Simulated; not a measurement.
# Si(111) with SiH2F on 25 % of the top atoms and H on the rest: bands and core levels, part 3 of 3

What would XPS and angle-resolved spectra of Si(111) with SiH2F on 25 % of the top atoms and H on the rest look like?

DFT, PBE, plane-wave PAW, default files, scalar-relativistic.

So far, gap on the k-mesh (eV): step 2 (bands by layer) 1.13.

## (3) Core holes

XPS shifts tell sites apart. Each chosen atom gets a core hole in a self-consistent pass of its own.

Contents of input.yaml:

```yaml
crystal:
  lattice:
    - [7.6791796437, 0.0, 0.0]
    - [3.8395898218, 6.6503646517, 0.0]
    - [0.0, 0.0, 25.2181769138]
  atoms:
    - { symbol: F, position: [0.1053853952, 0.1103437249, 0.7341307273] }
    - { symbol: H, position: [0.7843506487, 0.0978275192, 0.7312890671] }
    - { symbol: H, position: [0.1050677101, 0.7830433393, 0.7311829165] }
    - { symbol: Si_h, position: [-0.0052108185, -0.0063299044, 0.7105053022] }
    - { symbol: H, position: [0.5003304457, -0.0010204537, 0.6758085051] }
    - { symbol: H, position: [-0.0010929191, 0.500689729, 0.6758280238] }
    - { symbol: H, position: [0.5002439968, 0.5000543818, 0.6758166693] }
    - { symbol: Si_h, position: [-0.0001158723, -2.1002e-05, 0.6170458083] }
    - { symbol: Si, position: [0.4999479055, -0.0002339867, 0.6162105411] }
    - { symbol: Si, position: [-0.0003244941, 0.5000392856, 0.61622869] }
    - { symbol: Si, position: [0.499640511, 0.4998576147, 0.6161776068] }
    - { symbol: Si, position: [0.8331377808, 0.3331417648, 0.5856239466] }
    - { symbol: Si, position: [0.3330181882, 0.3331163261, 0.5856366666] }
    - { symbol: Si, position: [0.8332709322, 0.8333318802, 0.5854396611] }
    - { symbol: Si, position: [0.3329866411, 0.8333093359, 0.5855820858] }
    - { symbol: Si, position: [0.8333594107, 0.3331977888, 0.4919108073] }
    - { symbol: Si, position: [0.3332463635, 0.3332914003, 0.4919401916] }
    - { symbol: Si, position: [0.8334014297, 0.8334625353, 0.4917883178] }
    - { symbol: Si, position: [0.3331827395, 0.8333621976, 0.4918870764] }
    - { symbol: Si_h, position: [0.1666445572, 0.1666569083, 0.4601806744] }
    - { symbol: Si, position: [0.666504137, 0.1668049087, 0.4601634664] }
    - { symbol: Si, position: [0.166744976, 0.6665337729, 0.4601596015] }
    - { symbol: Si, position: [0.666647962, 0.6666478299, 0.4602364571] }
    - { symbol: Si, position: [0.166666667, 0.166666667, 0.366551199] }
    - { symbol: Si, position: [0.666666667, 0.166666667, 0.366551199] }
    - { symbol: Si, position: [0.166666667, 0.666666667, 0.366551199] }
    - { symbol: Si, position: [0.666666667, 0.666666667, 0.366551199] }
    - { symbol: Si, position: [0.0, 0.0, 0.335472307] }
    - { symbol: Si, position: [0.5, 0.0, 0.335472307] }
    - { symbol: Si, position: [0.0, 0.5, 0.335472307] }
    - { symbol: Si, position: [0.5, 0.5, 0.335472307] }
    - { symbol: H, position: [0.0, 0.0, 0.277577559] }
    - { symbol: H, position: [0.5, 0.0, 0.277577559] }
    - { symbol: H, position: [0.0, 0.5, 0.277577559] }
    - { symbol: H, position: [0.5, 0.5, 0.277577559] }
kpoints:
  mp_grid: { grid: [3, 3, 1] }
scf:
  occupations: { method: fermi_dirac, width: 0.02 }
  n_extra_bands: 25
hamiltonian:
  xc: pbe
  pseudopotentials: { kind: paw }
output:
  forces: true
  write_potential: true
  volumetric_format: []
  core_levels:
    shells: { Si_h: "2p" }
    counted_from: conduction_bottom
    add_spin: false
efield:
  axis: 3
  dipole_correction: true
```

The run is started by

```console
$ dft run input.yaml --threads 4 --pin off --max-ram 11264MiB --backend cpu --events-out ev --progress --plain --runs-dir out
```

Numbers of over 12 decimals in the logs are rounded to 6 here.

Output:

```text
[...]
Crystal: 35 atoms, lattice volume = 1287.876 Å³
Basis set: ecut = 420 eV, 25063 PW (Γ), exchange–correlation on 108×108×360 points (8 copies of the dense FFT grid, shifted against one another)
Bands: 83, of which v1, the nominal top of the filled ones, is band 58 counted from 1 (57 counted from 0)
Symmetry: 1 space group operations
[...]
k-points: 5 of 9 (time reversal used)
[...]
SCF iter   1: F=—  HF=-16846.457613 eV  |F-HF|=—  |Δ(HF+E_count)|=         —  Δρ=2.02e-3  dr2=4.25e-1  ethr=1.77e-3  p=-0.182 e·Å  D=-2.56e-2 V/Å  ΔV_dip=0.65 eV  dr2_dipole=1.45e-2  V_vac-E_F(+/−)=4.37/3.72 eV  ⟨swp⟩=8.6  Hψ=2350  notcnv=0  defer=23
[...]
SCF iter   9: F=-16846.397626 eV  HF=-16846.397626 eV  |F-HF|=1.12e-8  |Δ(HF+E_count)|=   5.78e-8  Δρ=1.07e-6  dr2=1.50e-8  ethr=8.62e-11  p=-0.103 e·Å  D=-1.45e-2 V/Å  ΔV_dip=0.36 eV  dr2_dipole=1.61e-11  V_vac-E_F(+/−)=4.49/4.13 eV  ⟨swp⟩=25.8  Hψ=4273  notcnv=0
SCF 1 converged in 9 iterations: F = -16846.397626 eV  dr2 = 1.50e-8
[...]
── core hole 1/3: 2p of Si_h 3 ──
── 2p of Si_h 3: 101.651 eV over the cell without the hole, in 17 iterations ──
── core hole 2/3: 2p of Si_h 7 ──
── 2p of Si_h 7: 99.996 eV over the cell without the hole, in 14 iterations ──
── core hole 3/3: 2p of Si_h 19 ──
── 2p of Si_h 19: 99.929 eV over the cell without the hole, in 15 iterations ──
SCF converged after 9 iterations
Free energy (F): -16846.397626 eV
[...]
Internal energy: -16846.397626 eV  (E = F + TS)
E sigma→0 (E₀):  -16846.397626 eV
Fermi energy:    0.146624 eV
Dipole field:    D = -0.014470 V/Å  (p = -0.102990 e·Å, saw-weighted, corrected)
Work function:   Φ+ = 4.4949 eV   Φ− = 4.1300 eV
[...]
--- Forces (eV/Å), atoms counted from 1 ---
  atom   1  F       -0.01231351    -0.00740514    -0.00174645
  atom   2  H        0.00784660    -0.00097931    -0.00087445
  atom   3  H        0.00078713     0.01781653    -0.00690430
  atom   4  Si_h     0.00938488    -0.00278200     0.01592280
  atom   5  H        0.00156366     0.00175585    -0.00099915
  atom   6  H        0.00208056    -0.00013310    -0.00215235
  atom   7  H       -0.00451694    -0.00072022    -0.00163199
  atom   8  Si_h    -0.00600441    -0.00627717    -0.00415283
  atom   9  Si      -0.00081369    -0.00414034     0.00069674
  atom  10  Si      -0.00235113     0.00304775     0.00154020
  atom  11  Si       0.00558518     0.00023296     0.00151365
  atom  12  Si      -0.00016039     0.00167965    -0.00446236
  atom  13  Si       0.00030461     0.00082094     0.00588425
  atom  14  Si      -0.00218041    -0.00161146    -0.00027577
  atom  15  Si       0.00229438    -0.00067544    -0.00167050
  atom  16  Si       0.00001374    -0.00103986     0.00105337
  atom  17  Si       0.00048786     0.00009631    -0.00005514
  atom  18  Si       0.00100178     0.00059874     0.00001237
  atom  19  Si      -0.00087379    -0.00029728     0.00014548
  atom  20  Si_h    -0.00079204     0.00027439    -0.00052463
  atom  21  Si       0.00077100    -0.00041313    -0.00016795
  atom  22  Si       0.00036435     0.00113566    -0.00010511
  atom  23  Si      -0.00033007    -0.00036456    -0.00227720
  atom  24  Si      -0.00049620     0.00022347    -0.07276620
  atom  25  Si      -0.00153112     0.00278085    -0.07582701
  atom  26  Si       0.00084421    -0.00259465    -0.07658177
  atom  27  Si      -0.00084710    -0.00094898    -0.06491717
  atom  28  Si       0.00035473     0.00010810     0.85170483
  atom  29  Si       0.00041707     0.00187704     0.85091384
  atom  30  Si       0.00188036    -0.00051947     0.85033972
  atom  31  Si      -0.00210028    -0.00132853     0.84852028
  atom  32  H       -0.00040873    -0.00017651    -0.77708150
  atom  33  H       -0.00026586    -0.00032548    -0.77755439
  atom  34  H       -0.00044248    -0.00009352    -0.77761420
  atom  35  H        0.00045436     0.00038313    -0.77787067
  max |Σ_I F_I| component: 3.45e-5 eV/Å
--- Band table (eV; the first three rows and the last of 5) ---
  k-point 0: bands = [... 54 lower, -0.8637, -0.8609, -0.4170, -0.4154, 0.7137, 0.7154, 0.7254, 1.1537, ... 21 higher]
  k-point 1: bands = [... 54 lower, -1.5346, -1.4559, -1.3625, -0.8167, 0.8580, 1.4629, 1.4961, 1.5669, ... 21 higher]
  k-point 2: bands = [... 54 lower, -1.5347, -1.4560, -1.3625, -0.8168, 0.8583, 1.4616, 1.4958, 1.5667, ... 21 higher]
  k-point 4: bands = [... 54 lower, -2.3354, -1.5905, -1.5678, -1.4478, 1.9162, 2.0126, 2.0594, 2.1949, ... 21 higher]
--- Core levels from the conduction bottom, as differences alone (as output.core_levels.counted_from types it; a hole's nearest image at 7.7 Å) ---
  the holes have no spin, as output.core_levels.add_spin types it
  atom         alike  shell      binding/eV   shift/eV difference/eV images/eV   SCF
  Si_h 3           1     2p               –     +0.000       101.651         –    17
  Si_h 7           1     2p               –     -1.655        99.996         –    14
  Si_h 19          1     2p               –     -1.722        99.929         –    15
  the dataset of Si_h with a 2p hole: scattering error 0.000 eV (0.000 eV in the local channel); free atom: scalar-relativistic, large and small components
  the two lines of Si_h's 2p: 2p1/2 +0.408 eV and 2p3/2 -0.204 eV off its levels, 1 : 2 in strength
```

Run time: 2.4 min. Hardware: 4 threads of Arm Neoverse V1, shared host; peak memory 2.5 GiB.

Levels are total-energy differences with one electron taken from the core. The electron stays in the lowest empty state, so these are excitation energies, not binding energies. The hole's nearest image is 7.7 Å away, and the holes carry no spin, so absolute levels are rough.

```
atom     region  shell  level (eV)  shift (eV)     j lines (eV)  doubts
 Si4  adsorbate     2p      101.65       +1.72  102.06 / 101.45       -
 Si8    layer 1     2p      100.00       +0.07   100.40 / 99.79       -
Si20     middle     2p       99.93       +0.00   100.34 / 99.72       -
```

Levels of p, d and f shells are means over their two j lines, weighted by degeneracy; the splitting comes from the atom's own solve. Shifts count from the last listed atom of each element. With the electron kept in the cell, its attraction to the hole differs by site and enters these shifts.

The Si 2p lines of the listed atoms alone (other atoms of the cell aren't counted), as Gaussians 0.8 eV wide, no depth weighting. The intensity by Si 2p level; read off at these points:

```csv
Si 2p level (eV),intensity (%)
98.250,0.00516
98.500,0.100
98.750,1.14
99.000,7.59
99.250,29.6
99.500,68.7
99.750,97.7
99.832,100.0
100.000,94.2
100.250,73.6
100.500,50.8
100.750,30.8
101.000,27.3
101.250,40.8
101.500,50.2
101.750,44.9
102.000,34.0
102.250,21.9
102.500,10.0
102.750,2.87
103.000,0.486
103.250,0.0483
103.500,0.00281
```

## (4) Summary of results

| Quantity | Value |
| --- | --- |
| ionisation potential | 5.06 eV (upper face; lower face 4.69 eV) |
| electron affinity (Kohn–Sham) | 3.93 eV (slab's lowest empty level against the upper vacuum) |
| Si core shifts among the listed atoms, from the last listed one | +0.00 to +1.72 eV |

What this shows: The valence top of Si(111) with SiH2F on 25 % of the top atoms and H on the rest lies 5.06 eV (upper face; lower face 4.69 eV) below the vacuum and the lowest empty level 3.93 eV below the vacuum of the upper face. Only the strongest levels a point were stored, too few to count surface states. The upper face's value lies 0.36 eV above that of the hydrogen-covered lower face; the difference is the dipole step of the groups. Core shifts: Si +0.00 to +1.72 eV. Among the sites run, the most bound Si 2p level is that of Si4 (adsorbate), bonded to 2 H, 1 F and 1 Si; the least bound, 1.72 eV shallower, that of Si20 (middle), bonded to 4 Si. That is the order that electronegative neighbours give as a rule, though screening of the hole enters too. These are excitation energies with the electron kept in the cell, so its attraction to the hole, which differs by site, enters the order. At 21.2 eV the valence spectrum has its highest listed peaks within 10.8 eV at 1.7 eV (mixed, H 1s leading), 3.6 eV (H 1s), 5.0 eV (H 1s), 5.8 eV (F 2p) and 8.9 eV (mixed, H 1s leading). At 1486.7 eV the valence spectrum has its highest listed peaks within 13 eV at 5.8 eV (Si 3s), 6.5 eV (Si 3s), 7.3 eV (Si 3s), 9.1 eV (Si 3s) and 10.5 eV (Si 3s). The shell named is the one with most of the intensity, cross sections included, not always the one with most states there. In the main run, from 1486.7 eV towards hard X-rays the Si 3s share grows by 21 points, as its cross section falls more slowly with photon energy than those of the shells it gains on. The spectra rest on a 3×3×1 mesh, so closely spaced maxima can be ripples of the mesh. The slab's own atoms span 7.1 Å, so bulk bands appear as a few quantum-well levels, and states of the two faces can mix. The affinity uses the Kohn–Sham gap, which is too small, so the true affinity is lower and the true ionisation potential usually higher.

[Logs are printed without paths, hosts, clocks, repeated set-up lines and the standing remarks that a program may print on its own settings, such as how far it seeks lower states.]

[Hosts, paths, dates, database ids (printed as entryN), source tags and the programs' standing remarks are cut or masked in the printed files.]

[Maps of the electrostatic potential energy from the program leave out the sawtooth potential of an applied field or a dipole correction, so their vacuum need not be flat; work functions include it.]
